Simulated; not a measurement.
## Ni wire along [111], 7 atoms a period: bands by functional and under strain

What gap, if any, does the Ni wire along [111], 7 atoms a period have, and how does it change with the functional and under strain?

Program: an electronic-structure code. Level of theory: DFT PBE, plane waves, PAW; relaxation of a wire's period, in the first sound run; inputs show where later runs differ. Results are calculated unless marked as measured.

### 1. The starting structure

The cell holds 7 atoms: 7 Ni. Its edges and angles: a = 9.289 Å, b = 9.674 Å, c = 6.097 Å, α = 90.0°, β = 90.0°, γ = 90.0°. Vacuum lies along a and b. The structure's axis is c.

Structure file:

```cif
data_structure
_symmetry_space_group_name_H-M 'P 1'
_symmetry_Int_Tables_number 1
_cell_length_a 9.2890
_cell_length_b 9.6740
_cell_length_c 6.0968
_cell_angle_alpha 90.000
_cell_angle_beta 90.000
_cell_angle_gamma 90.000
_cell_volume 547.87
loop_
_atom_site_label
_atom_site_type_symbol
_atom_site_fract_x
_atom_site_fract_y
_atom_site_fract_z
_atom_site_occupancy
Ni1 Ni 0.50000 0.50000 0.00000 1
Ni2 Ni 0.36602 0.42573 0.33333 1
Ni3 Ni 0.50000 0.64855 0.33333 1
Ni4 Ni 0.63398 0.42573 0.33333 1
Ni5 Ni 0.36602 0.57428 0.66667 1
Ni6 Ni 0.50000 0.35146 0.66667 1
Ni7 Ni 0.63398 0.57428 0.66667 1
```

### 2. The relaxed wire

Band widths follow the bond lengths, so the wire is relaxed first. The atoms and the third cell vector are free; the box across stays fixed as vacuum. Moments are seeded so that a magnetic state can form if it lies lower. A Fermi-Dirac smearing is set since the result may be a metal. The pressure printed is a third of the stress's trace over the whole box, vacuum included; only the stress along the axis is relaxed.

File input.yaml:

```yaml
crystal:
  lattice:
    - [9.289, 0.0, 0.0]
    - [0.0, 9.674, 0.0]
    - [0.0, 0.0, 6.0968188426]
  atoms:
    - { symbol: Ni, position: [0.500000854, 0.500003513, 0.0], spin: 0.8 }
    - { symbol: Ni, position: [0.36602433, 0.425730514, 0.333333333], spin: 0.8 }
    - { symbol: Ni, position: [0.500000854, 0.648549511, 0.333333333], spin: 0.8 }
    - { symbol: Ni, position: [0.633977379, 0.425730514, 0.333333333], spin: 0.8 }
    - { symbol: Ni, position: [0.36602433, 0.574276512, 0.666666667], spin: 0.8 }
    - { symbol: Ni, position: [0.500000854, 0.351457515, 0.666666667], spin: 0.8 }
    - { symbol: Ni, position: [0.633977379, 0.574276512, 0.666666667], spin: 0.8 }
magnetization:
  spin_polarized: true
kpoints:
  mp_grid: { grid: [1, 1, 14] }
scf:
  occupations: { method: fermi_dirac, width: 0.05 }
hamiltonian:
  xc: pbe
relax:
  cell: { fix: [a, b, alpha, beta, gamma] }
  max_steps: 60
```

Launch:

```sh
> dft run input.yaml --threads 8 --pin off --max-ram 16384MiB --backend cpu --events-out ev --progress --plain --runs-dir out
```

Numbers of over 12 decimals in the logs are rounded to 6 here.

Output:

```text
Engine: dft, aarch64-unknown-linux-gnu
Pseudopotentials: kind: paw
Pseudopotential: Ni, paw, valence charge 18, recommended cutoff 420 eV (normal), Ni.paw
Functional definition: PBE
  parameter kappa = 0.804
  parameter beta = 0.066725
  exchange = pbe_x(kappa = kappa, mu = beta*pi^2/3)
  correlation = pbe_c(beta = beta)
Crystal: 7 atoms, lattice volume = 547.871 Å³
Basis set: ecut = 420 eV, 10723 PW (Γ), exchange–correlation on 128×144×90 points (8 copies of the dense FFT grid, shifted against one another)
Bands: 79, of which v1, the nominal top of the filled ones, is band 63 counted from 1 (62 counted from 0)
Symmetry: 4 space group operations
Space group: P2/m (ITA 10), of the structure as read, at distance tolerance 8.2e-5 Å
Magnetic group: BNS 10.42 (UNI 49), of the structure as read, at distance tolerance 8.2e-5 Å
k-points: 8 of 14
Non-local potential: Ni, projectors of the file, l = 0: 3, l = 1: 2, l = 2: 3, l = 3: 1
PAW form: soft (Blöchl's): semilocal exchange-correlation on the pseudo side does not see the compensation charge
PAW one-centre angular grid: Ni, 590 points (default); XC on 64 Gauss nodes
Initial density: superposition of atomic densities (neutral atoms: chi_scale 0, normalization atom)
Starting moments: Σ|m| = 5.6 μB on 7 of 7 sites
Initial wavefunctions: pseudopotential atomic-orbital guess
Functional: x = pbe(κ = 0.804, μ = 0.219515), c = pbe(β = 0.066725)
SCF iter   1: F=—  HF=-40857.276373 eV  |F-HF|=—  |Δ(HF+E_count)|=         —  Δρ=3.14e-2 (↑3.14e-2 ↓1.91e-2)  dr2=1.79e1  dr2_m=7.19e-1  M=6.522 μB ∫|m|=6.651 μB  β_m=0.30  ethr=3.10e-3  ⟨swp⟩=7.9  Hψ=5906  notcnv=0  defer=25
Mixer restart at iter 1: flushing history
preconditioner: auto → LDOS  [metal: Δε(μ)=0.079 eV  Ē_g=4.645 eV  σ=0.050 eV  W_gap=0.37  n_scr=80 (ndim 8)  ℏωp=13.3 eV  f_vac=0.677  D(μ)=21.93/eV (n_scr^D=182)]
spin=Collinear: LDOS preconditioning applied to the charge; magnetization (m = ρ↑ − ρ↓) channel mixes plain (no charge-response kernel on spin).
SCF iter   2: F=—  HF=-40859.373356 eV  |F-HF|=—  |Δ(HF+E_count)|=    2.10e0  Δρ=2.26e-2 (↑2.26e-2 ↓1.14e-2)  dr2=5.25e0  dr2_m=7.53e-1  M=7.137 μB ∫|m|=7.290 μB  β_m=0.49  ethr=3.10e-3  ⟨swp⟩=3.0  Hψ=2284  notcnv=0  defer=74
SCF iter   3: F=—  HF=-40864.456075 eV  |F-HF|=—  |Δ(HF+E_count)|=    5.08e0  Δρ=6.79e-3 (↑5.78e-3 ↓6.79e-3)  dr2=1.41e-1  dr2_m=1.62e-1  M=7.692 μB ∫|m|=7.980 μB  β_m=0.63  ethr=3.10e-3  ⟨swp⟩=3.0  Hψ=2149  notcnv=0  defer=73
SCF iter   4: F=—  HF=-40865.427003 eV  |F-HF|=—  |Δ(HF+E_count)|=         —  Δρ=5.39e-3 (↑2.69e-3 ↓5.39e-3)  dr2=2.13e-1  dr2_m=1.37e-2  M=7.493 μB ∫|m|=7.867 μB  β_m=0.63  ethr=1.12e-4  ⟨swp⟩=3.3  Hψ=2362  notcnv=0  defer=73
SCF iter   5: F=—  HF=-40865.517752 eV  |F-HF|=—  |Δ(HF+E_count)|=   9.07e-2  Δρ=3.29e-3 (↑3.29e-3 ↓2.86e-3)  dr2=1.15e-1  dr2_m=1.33e-3  M=7.639 μB ∫|m|=8.052 μB  β_m=0.52  ethr=1.12e-4  ⟨swp⟩=2.4  Hψ=2335  notcnv=0  defer=73
SCF iter   6: F=—  HF=-40865.481434 eV  |F-HF|=—  |Δ(HF+E_count)|=   3.63e-2  Δρ=1.34e-3 (↑1.34e-3 ↓7.27e-4)  dr2=9.10e-3  dr2_m=2.26e-3  M=7.567 μB ∫|m|=7.976 μB  β_m=0.76  ethr=9.11e-5  ⟨swp⟩=2.0  Hψ=2159  notcnv=0  defer=73
SCF iter   7: F=—  HF=-40865.482961 eV  |F-HF|=—  |Δ(HF+E_count)|=   1.53e-3  Δρ=1.01e-3 (↑7.67e-4 ↓1.01e-3)  dr2=8.41e-3  dr2_m=8.38e-4  M=7.525 μB ∫|m|=7.937 μB  β_m=0.58  ethr=7.22e-6  ⟨swp⟩=2.0  Hψ=2359  notcnv=0  defer=73
SCF iter   8: F=—  HF=-40865.480975 eV  |F-HF|=—  |Δ(HF+E_count)|=   1.99e-3  Δρ=2.04e-4 (↑9.11e-5 ↓2.04e-4)  dr2=1.90e-4  dr2_m=3.89e-5  M=7.517 μB ∫|m|=7.930 μB  β_m=0.73  ethr=6.68e-6  ⟨swp⟩=2.0  Hψ=2021  notcnv=0  defer=73
SCF iter   9: F=—  HF=-40865.481041 eV  |F-HF|=—  |Δ(HF+E_count)|=   6.58e-5  Δρ=1.52e-4 (↑2.94e-5 ↓1.52e-4)  dr2=2.48e-5  dr2_m=3.25e-5  M=7.517 μB ∫|m|=7.929 μB  β_m=0.87  ethr=1.51e-7  ⟨swp⟩=2.0  Hψ=1961  notcnv=0  defer=73
SCF iter  10: F=—  HF=-40865.481122 eV  |F-HF|=—  |Δ(HF+E_count)|=   8.10e-5  Δρ=4.81e-5 (↑1.63e-5 ↓4.81e-5)  dr2=1.46e-5  dr2_m=3.37e-6  M=7.517 μB ∫|m|=7.929 μB  β_m=0.92  ethr=1.97e-8  ⟨swp⟩=2.0  Hψ=2319  notcnv=0  defer=73
SCF iter  11: F=—  HF=-40865.481128 eV  |F-HF|=—  |Δ(HF+E_count)|=   6.59e-6  Δρ=4.07e-5 (↑2.43e-5 ↓4.07e-5)  dr2=8.58e-6  dr2_m=4.28e-6  M=7.519 μB ∫|m|=7.932 μB  β_m=0.78  ethr=1.16e-8  ⟨swp⟩=2.0  Hψ=1849  notcnv=0  defer=73
SCF iter  12: F=—  HF=-40865.481127 eV  |F-HF|=—  |Δ(HF+E_count)|=   1.48e-6  Δρ=1.64e-5 (↑4.25e-6 ↓1.64e-5)  dr2=4.98e-7  dr2_m=4.91e-7  M=7.519 μB ∫|m|=7.932 μB  β_m=0.89  ethr=6.81e-9  ⟨swp⟩=2.0  Hψ=1825  notcnv=0  defer=73
SCF iter  13: F=—  HF=-40865.481127 eV  |F-HF|=—  |Δ(HF+E_count)|=   3.90e-7  Δρ=7.36e-6 (↑2.28e-6 ↓7.36e-6)  dr2=3.27e-7  dr2_m=4.82e-8  M=7.519 μB ∫|m|=7.932 μB  β_m=0.77  ethr=3.95e-10  ⟨swp⟩=2.5  Hψ=2435  notcnv=0  defer=73
SCF iter  14: F=—  HF=-40865.481127 eV  |F-HF|=—  |Δ(HF+E_count)|=   4.37e-8  Δρ=2.98e-6 (↑1.25e-6 ↓2.98e-6)  dr2=3.31e-8  dr2_m=1.36e-8  M=7.520 μB ∫|m|=7.932 μB  β_m=0.79  ethr=2.60e-10  ⟨swp⟩=2.0  Hψ=1813  notcnv=0  defer=73
SCF iter  15: F=-40865.481127 eV  HF=-40865.481127 eV  |F-HF|=6.32e-9  |Δ(HF+E_count)|=   5.09e-9  Δρ=1.52e-6 (↑3.37e-7 ↓1.52e-6)  dr2=8.67e-9  dr2_m=2.82e-9  M=7.520 μB ∫|m|=7.932 μB  ethr=2.62e-11  ⟨swp⟩=2.0  Hψ=3645  notcnv=0
SCF 1 converged in 15 iterations: F = -40865.481127 eV  dr2 = 8.67e-9
  greatest PAW one-centre occupation: 1.002 electrons in one spin orbital (limit 2), on the Ni atom at site 6 (counted from 0), in its partial waves of l = 1
relax step   1: F+E_penalty+E_count = -40865.48112705 eV  Δ(F+E_penalty+E_count) = +0.000e0 eV  max|allowed force component| = 1.562e0 eV/Å  Δτ_max = 0.0000 Å  P = -2.281 GPa  Ω = 547.871 Å³  fix = [a, b, alpha, beta, gamma]  reactions: a -1.897, b -1.917 GPa; alpha -0.003 GPa/rad  (15 SCF iters, dr2 threshold 1.00e-7 eV, accepted)
Crystal: 7 atoms, lattice volume = 534.247 Å³
Basis set: ecut = 420 eV, 10417 PW (Γ), exchange–correlation on 128×144×90 points (8 copies of the dense FFT grid, shifted against one another)
Initial density: handed on by an earlier stage of this run
Starting moments: Σ|m| = 5.6 μB on 7 of 7 sites; this step starts from the density that it was given
Initial wavefunctions: those handed on with the density
iter 1 solved again at ethr=1.99e-4 eV; its pass at ethr=3.10e-3 eV (dr2=2.51e-1 eV) is discarded
SCF iter   1: F=—  HF=-40866.091420 eV  |F-HF|=—  |Δ(HF+E_count)|=         —  Δρ=6.01e-3 (↑4.81e-3 ↓6.01e-3)  dr2=2.61e-1  dr2_m=7.35e-2  M=7.387 μB ∫|m|=7.795 μB  β_m=0.30  ethr=1.99e-4  ⟨swp⟩=2.0  Hψ=5979  notcnv=0
[...]
relax step   5: F+E_penalty+E_count = -40866.32339003 eV  Δ(F+E_penalty+E_count) = -6.183e-4 eV  max|allowed force component| = 1.007e-3 eV/Å  Δτ_max = 0.0026 Å  P = +0.039 GPa  Ω = 510.911 Å³  energy of the carried Pulay correction = +2.263e-3 eV  fix = [a, b, alpha, beta, gamma]  reactions: a +0.068, b +0.037 GPa; alpha -0.003 GPa/rad  (8 SCF iters, dr2 threshold 7.93e-8 eV, accepted)
Basis set: ecut = 420 eV, 10029 PW (Γ), exchange–correlation on 128×144×80 points (8 copies of the dense FFT grid, shifted against one another)
Initial wavefunctions: pseudopotential atomic-orbital guess (no wavefunctions were taken with the density)
iter 1 solved again at ethr=1.35e-6 eV; its pass at ethr=3.10e-3 eV (dr2=1.70e-3 eV) is discarded
SCF iter   1: F=—  HF=-40866.319058 eV  |F-HF|=—  |Δ(HF+E_count)|=         —  Δρ=1.96e-4 (↑5.80e-5 ↓1.96e-4)  dr2=1.94e-4  dr2_m=3.01e-5  M=6.834 μB ∫|m|=7.244 μB  β_m=0.65  ethr=1.35e-6  ⟨swp⟩=3.3  Hψ=8816  notcnv=0
preconditioner: auto → LDOS  [metal: Δε(μ)=0.082 eV  Ē_g=4.811 eV  σ=0.050 eV  W_gap=0.38  n_scr=22 (ndim 8)  ℏωp=13.7 eV  f_vac=0.712  D(μ)=12.12/eV (n_scr^D=74)]
spin=Collinear: LDOS preconditioning applied to the charge; magnetization (m = ρ↑ − ρ↓) channel mixes plain (no charge-response kernel on spin).
SCF iter   2: F=—  HF=-40866.319132 eV  |F-HF|=—  |Δ(HF+E_count)|=   7.39e-5  Δρ=7.16e-5 (↑7.16e-5 ↓7.00e-5)  dr2=9.01e-5  dr2_m=8.24e-8  M=6.831 μB ∫|m|=7.241 μB  β_m=0.57  ethr=1.54e-7  ⟨swp⟩=2.3  Hψ=1721  notcnv=0
SCF iter   3: F=—  HF=-40866.319121 eV  |F-HF|=—  |Δ(HF+E_count)|=   1.03e-5  Δρ=5.55e-5 (↑2.40e-5 ↓5.55e-5)  dr2=6.20e-6  dr2_m=5.38e-6  M=6.827 μB ∫|m|=7.237 μB  β_m=0.61  ethr=7.15e-8  ⟨swp⟩=2.3  Hψ=1627  notcnv=0
SCF iter   4: F=—  HF=-40866.319133 eV  |F-HF|=—  |Δ(HF+E_count)|=   1.16e-5  Δρ=4.69e-5 (↑4.69e-5 ↓1.71e-5)  dr2=1.20e-5  dr2_m=1.60e-6  M=6.827 μB ∫|m|=7.237 μB  β_m=0.61  ethr=4.92e-9  ⟨swp⟩=2.0  Hψ=2320  notcnv=0
SCF iter   5: F=—  HF=-40866.319132 eV  |F-HF|=—  |Δ(HF+E_count)|=   6.58e-7  Δρ=1.17e-5 (↑1.17e-5 ↓7.94e-6)  dr2=1.90e-6  dr2_m=3.13e-7  M=6.826 μB ∫|m|=7.236 μB  β_m=0.53  ethr=4.92e-9  ⟨swp⟩=2.1  Hψ=1831  notcnv=0
SCF iter   6: F=—  HF=-40866.319132 eV  |F-HF|=—  |Δ(HF+E_count)|=   2.05e-7  Δρ=4.42e-6 (↑4.42e-6 ↓2.39e-6)  dr2=8.67e-8  dr2_m=2.48e-8  M=6.825 μB ∫|m|=7.235 μB  β_m=0.66  ethr=1.51e-9  ⟨swp⟩=2.0  Hψ=1828  notcnv=0
SCF iter   7: F=—  HF=-40866.319132 eV  |F-HF|=—  |Δ(HF+E_count)|=   5.25e-8  Δρ=2.26e-6 (↑1.56e-6 ↓2.26e-6)  dr2=5.33e-8  dr2_m=2.43e-9  M=6.825 μB ∫|m|=7.235 μB  β_m=0.51  ethr=6.88e-11  ⟨swp⟩=2.0  Hψ=1872  notcnv=0
SCF iter   8: F=—  HF=-40866.319132 eV  |F-HF|=—  |Δ(HF+E_count)|=   8.78e-9  Δρ=1.21e-6 (↑1.03e-6 ↓1.21e-6)  dr2=1.68e-8  dr2_m=9.58e-10  M=6.825 μB ∫|m|=7.235 μB  β_m=0.36  ethr=4.23e-11  ⟨swp⟩=2.2  Hψ=1556  notcnv=0
SCF iter   9: F=—  HF=-40866.319132 eV  |F-HF|=—  |Δ(HF+E_count)|=  7.93e-10  Δρ=5.62e-7 (↑2.69e-7 ↓5.62e-7)  dr2=4.41e-10  dr2_m=5.38e-10  M=6.825 μB ∫|m|=7.235 μB  β_m=0.68  ethr=1.34e-11  ⟨swp⟩=2.0  Hψ=1696  notcnv=0
SCF iter  10: F=—  HF=-40866.319132 eV  |F-HF|=—  |Δ(HF+E_count)|=   1.58e-7  Δρ=2.44e-7 (↑2.44e-7 ↓2.13e-7)  dr2=4.48e-10  dr2_m=8.19e-11  M=6.825 μB ∫|m|=7.235 μB  β_m=0.72  ethr=1.00e-12  ⟨swp⟩=4.1  Hψ=3120  notcnv=0
SCF iter  11: F=—  HF=-40866.319132 eV  |F-HF|=—  |Δ(HF+E_count)|=   1.56e-8  Δρ=1.78e-7 (↑1.17e-7 ↓1.78e-7)  dr2=2.01e-10  dr2_m=3.05e-11  M=6.825 μB ∫|m|=7.235 μB  β_m=0.67  ethr=1.00e-12  ⟨swp⟩=2.9  Hψ=2096  notcnv=0
SCF iter  12: F=—  HF=-40866.319132 eV  |F-HF|=—  |Δ(HF+E_count)|=  9.60e-10  Δρ=5.13e-8 (↑5.13e-8 ↓4.14e-8)  dr2=1.84e-11  dr2_m=4.34e-12  M=6.825 μB ∫|m|=7.235 μB  β_m=0.64  ethr=1.00e-12  ⟨swp⟩=2.0  Hψ=1864  notcnv=0
SCF iter  13: F=-40866.319132 eV  HF=-40866.319132 eV  |F-HF|=7.28e-11  |Δ(HF+E_count)|=  1.02e-10  Δρ=1.03e-7 (↑2.26e-8 ↓1.03e-7)  dr2=4.49e-11  dr2_m=1.50e-11  M=6.825 μB ∫|m|=7.235 μB  ethr=1.00e-12  ⟨swp⟩=3.0  Hψ=4060  notcnv=0
SCF 6 converged in 13 iterations: F = -40866.319132 eV  dr2 = 4.49e-11
relax step   6: F+E_penalty+E_count = -40866.31913185 eV  Δ(F+E_penalty+E_count) = +4.258e-3 eV  max|allowed force component| = 7.403e-4 eV/Å  Δτ_max = 0.0000 Å  P = +0.046 GPa  Ω = 510.911 Å³  fix = [a, b, alpha, beta, gamma]  reactions: a +0.072, b +0.042 GPa; alpha -0.003 GPa/rad  stress off target by 2.43e-2 GPa on what of the cell is left free  SCF on the basis re-selected at this cell (its energy is not comparable with the rows above)  (13 SCF iters)
basis re-selected at this cell: Δ(F+E_penalty+E_count) = +4.258e-3 eV, ΔP = +0.007 GPa vs the last step (what re-selecting the basis moved, of the pressure what is left beyond the Pulay correction that the steps carried, after the strain that the cell walked since its last selection, with what the two solves' SCF thresholds leave and, on support functions, any second-order correction that the steps lacked; it is no measure of the basis error at this ecutwfc). The dense FFT grid was sized anew with the basis: this SCF ran on 64×72×40 points, the steps before it on 64×72×45, so part of this shift can come from that change (see relax.cell in the input reference). [rest of the remark cut]
SCF converged after 13 iterations
Magnetization: 6.8250 μB (66.4125 up, 59.5875 down)
Absolute magnetization: 7.2376 μB (∫|ρ↑−ρ↓|, with the PAW one-centre terms)
Spin contamination: 0.0598 ħ² per cell (⟨S²⟩ above its minimum at these occupations)
Per-site moments (μB) at R_I (Å): [(0.674954, 0.953988), (0.919698, 0.954715), (0.915810, 0.953988), (0.919698, 0.954715), (0.919698, 0.954715), (0.915810, 0.953988), (0.919698, 0.954715)]
Free energy (F): -40866.319132 eV
Harris-Foulkes:  -40866.319132 eV  (|F-HF|=7.28e-11)
Internal energy: -40866.218314 eV  (E = F + TS)
E sigma→0 (E₀):  -40866.268723 eV
Entropy (-TS):   -0.100818 eV (-14.403 meV/atom)
Fermi energy:    -0.794358 eV
--- Per-component energies (eV) ---
  E_band       = -4333.201328
  E_kinetic    = 1971.050891
  E_local      = -76989.231421  (includes V_loc(G=0)·N_el)
  E_nonlocal   = 4492.051297
  E_hartree    = 35336.588518
  E_xc         = -576.288401
  E_vxc        = -741.293708  (∫ρ·V_xc dr)
  E_paw        = -11442.409254  (= ΣΔE_a)
  E_vpaw       = -3738.958003  (= ΣTr[D̂ρ^β])
  E_aug_tail   = 0.003432  (compensation charges beyond the density's cutoff)
  E_ewald      = 6342.016624
  E_smearing   = -0.100818  (= −TS)
  E_closure    = -0.000000  (closes the sum)
  Σ components = -40866.319132   (vs F -40866.319132, Δ=0.00e0)
--- Forces (eV/Å), atoms counted from 1 ---
  atom   1  Ni     0.00000000     0.00000000     0.00000000
  atom   2  Ni     0.00074028     0.00024236     0.00013931
  atom   3  Ni     0.00000000    -0.00016715    -0.00057283
  atom   4  Ni    -0.00074028     0.00024236     0.00013931
  atom   5  Ni     0.00074028    -0.00024236    -0.00013931
  atom   6  Ni     0.00000000     0.00016715     0.00057283
  atom   7  Ni    -0.00074028    -0.00024236    -0.00013931
  max |Σ_I F_I| component: 2.71e-20 eV/Å
--- Stress (GPa, compression-positive) ---
        0.072434       0.000000       0.000000
        0.000000       0.042014       0.002753
        0.000000       0.002753       0.024303
  P = ⅓ Tr σ = 0.0463 GPa (0.463 kbar)
--- Relaxed structure (5 steps of the walk, 5 accepted, 1 SCFs on fresh bases) ---
  F+E_penalty+E_count = -40866.31913185 eV   max|allowed force component| = 7.403e-4 eV/Å   (the final SCF, on the basis selected at the relaxed cell)
  cell:  # Å, volume = 510.9106 Å³
    - [9.289, 0.0, 0.0]
    - [0.0, 9.674, 0]
    - [0.0, 0, 5.685516]
  atoms:
    - { symbol: Ni, position: [0.5, 0.500000, 1.3210288003056712e-19] }
    - { symbol: Ni, position: [0.374138, 0.429980, 0.330507] }
    - { symbol: Ni, position: [0.5, 0.639688, 0.330105] }
    - { symbol: Ni, position: [0.625862, 0.429980, 0.330507] }
    - { symbol: Ni, position: [0.374138, 0.570020, 0.669493] }
    - { symbol: Ni, position: [0.5, 0.360312, 0.669895] }
    - { symbol: Ni, position: [0.625862, 0.570020, 0.669493] }
```

Run time: 57 s. Hardware: 8 threads of Arm Neoverse V1, shared host; peak memory 1.9 GiB.

Step by step:

| step | energy less that of the first step (eV) | largest force component (eV/Å) | pressure (GPa) | volume (Å³) |
| --- | --- | --- | --- | --- |
| 1 | 0.0000 | 1.5620 | -2.28 | 547.87 |
| 2 | -0.6153 | 0.8320 | -1.28 | 534.25 |
| 3 | -0.7747 | 0.6719 | 0.86 | 508.84 |
| 4 | -0.8416 | 0.0356 | -0.03 | 512.24 |
| 5 | -0.8423 | 0.0010 | 0.04 | 510.91 |
| 6* | -0.8380 | 0.0007 | 0.05 | 510.91 |

Relaxation steps marked * repeat the geometry before them on a plane-wave basis chosen anew for their cell, so energy and pressure can jump there.

The run keeps the 4 symmetry operations that it works with, so distortions that break them were not tested.

| cell as run | before | after | change |
| --- | --- | --- | --- |
| c (Å) | 6.097 | 5.686 | -6.7 % |

The atoms that moved most (Å, along periodic axes as changes of fractional coordinates times the final cell, across vacuum about the mean position):

| atom | dx | dy | dz | length |
| --- | --- | --- | --- | --- |
| Ni6 | 0.000 | 0.086 | 0.018 | 0.088 |
| Ni3 | 0.000 | -0.086 | -0.018 | 0.088 |
| Ni7 | -0.075 | -0.041 | 0.016 | 0.087 |
| Ni4 | -0.075 | 0.041 | -0.016 | 0.087 |
| Ni5 | 0.075 | -0.041 | 0.016 | 0.087 |
| Ni2 | 0.075 | 0.041 | -0.016 | 0.087 |

Numbers from this step:

| Property | Result |
| --- | --- |
| energy at zero smearing | -40866.2687 eV |
| total moment | 6.825 μB |
| absolute moment | 7.238 μB |
| cell length along the wire | 5.686 Å |

Site moment by atom:

| atom | site moment (μB) |
| --- | --- |
| Ni1 | 0.675 |
| Ni2 | 0.920 |
| Ni3 | 0.916 |
| Ni4 | 0.920 |
| Ni5 | 0.920 |
| Ni6 | 0.916 |
| Ni7 | 0.920 |

The cell's length comes to 5.686 Å with an absolute moment of 7.24 μB a cell.

(Continued in part 2 of 4.)

[Logs are printed without paths, hosts, clocks, repeated set-up lines and the standing remarks that a program may print on its own settings, such as how far it seeks lower states.]

[Hosts, paths, dates, database ids (printed as entryN), source tags and the programs' standing remarks are cut or masked in the printed files.]
